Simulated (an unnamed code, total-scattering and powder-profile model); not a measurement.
# Ag2BiRuO4: what the settings do to G(r)

Space group I-4m2 (no. 119), a = 4.5673 Å, c = 10.7808 Å.

| site | atom | x | y | z |
| --- | --- | --- | --- | --- |
| 2c | Bi | 0 | 1/2 | 1/4 |
| 2d | Ag | 1/2 | 0 | 1/4 |
| 2b | Ag | 1/2 | 1/2 | 0 |
| 2a | Ru | 0 | 0 | 0 |
| 4e | O | 1/2 | 1/2 | 0.3143 |
| 4f | O | 0 | 1/2 | 0.4736 |

The structure is made up (other elements in a known structure type) and was relaxed with DFT (PBE) in that symmetry; it need not be stable.

Simulated PDF in the usual small-box form: Gaussian pair peaks weighted by bi bj/⟨b⟩² (atomic numbers for X-rays), the baseline −4πρ₀r, resolution damping and a Fourier cut at Qmax. Base settings: neutron weights, Uiso Bi 0.0024, Ag 0.0039, Ru 0.004, O 0.0065 Å², Qmax 35 Å⁻¹, Qdamp 0.006 Å⁻¹, Qbroad 0.01 Å⁻¹, δ₂ 2.5 Å², r up to 8.0 Å.

Maxima of clear prominence from the shortest distance on (24 at most), r in Å (G in Å⁻²): 2.00 (-0.2), 2.36 (6.7), 2.89 (-1.1), 3.24 (3.1), 3.53 (5.0), 3.82 (-0.5), 4.57 (1.4), 5.15 (5.6), 5.76 (4.5), 6.29 (2.1), 7.25 (3.3).

Change: Qmax to 12.

Maxima: 2.35 (4.1), 3.47 (3.2), 4.54 (1.5), 5.16 (4.7), 5.73 (3.2), 6.32 (1.9), 7.27 (2.7), 7.86 (-0.7). Against the base, the maximum at 2.00 Å is no longer clear, the r.m.s. of G beyond 5.6 Å goes from 2.05 to 1.94, the largest change of G is -2.6 Å⁻², at 2.4 Å and the ripple well below the shortest distance goes from 0.01 to 0.16. Qmax sets the resolution: a lower cut widens all peaks alike and adds ripples of period 2π/Qmax.

Change: the radiation to x-rays.

Maxima: 2.36 (1.9), 3.23 (7.4), 3.53 (14.8), 4.57 (4.3), 5.16 (0.3), 5.77 (15.7), 6.29 (6.2), 7.26 (6.4). Against the base, the maximum at 2.00 Å is no longer clear, the r.m.s. of G beyond 5.6 Å goes from 2.05 to 5.26 and the largest change of G is +10.7 Å⁻², at 5.8 Å. Distances stay, weights change with bi bj.

Change: Qdamp to 0.12.

Maxima: 2.00 (-0.2), 2.36 (6.4), 2.89 (-1.0), 3.24 (2.9), 3.53 (4.6), 3.82 (-0.5), 4.57 (1.2), 5.15 (4.7), 5.76 (3.6), 6.29 (1.6), 7.25 (2.3). Against the base, the maximum nearest 2.00 Å goes from -0.2 to -0.2 Å⁻² (shells may merge or split there), the r.m.s. of G beyond 5.6 Å goes from 2.05 to 1.51 and the largest change of G is +1.0 Å⁻², at 6.7 Å. Qdamp scales G by exp(−(Qdamp r)²/2), so it lowers the near peaks least.

Change: δ₂ to 0.

Maxima: 2.36 (5.0), 3.24 (2.5), 3.53 (4.4), 4.57 (1.2), 5.15 (5.3), 5.76 (4.3), 6.29 (2.0), 7.25 (3.2), 7.93 (-0.7). Against the base, the maximum at 2.00 Å is no longer clear, the r.m.s. of G beyond 5.6 Å goes from 2.05 to 2.00 and the largest change of G is -1.7 Å⁻², at 2.4 Å. δ₂ narrows mostly the nearest peaks, as correlated motion does.

**Question.** One more setting was changed from the base, and the maxima became 1.89 (-0.3), 2.34 (5.4), 3.49 (2.9), 4.54 (1.4), 5.16 (4.6), 5.74 (3.3), 6.31 (1.9), 7.29 (2.8), 7.81 (-0.7). Which, and how?

Against the base, the maximum nearest 2.00 Å goes from -0.2 to -0.3 Å⁻² (shells may merge or split there), the r.m.s. of G beyond 5.6 Å goes from 2.05 to 1.98, the largest change of G is +2.1 Å⁻², at 3.4 Å and the ripple well below the shortest distance goes from 0.01 to 0.40. The change: Qmax to 16. Qmax sets the resolution: a lower cut widens all peaks alike and adds ripples of period 2π/Qmax.

Measured cost of a run of the study that this comes from (unnamed code, cell relaxation, PBE, Ag2BiRuO4, 8 atoms, k-mesh 8×8×8, cutoff 420 eV): 2.2 min on 4 threads of Arm Neoverse V1, shared host.

[A formula made up here can match a known compound.]
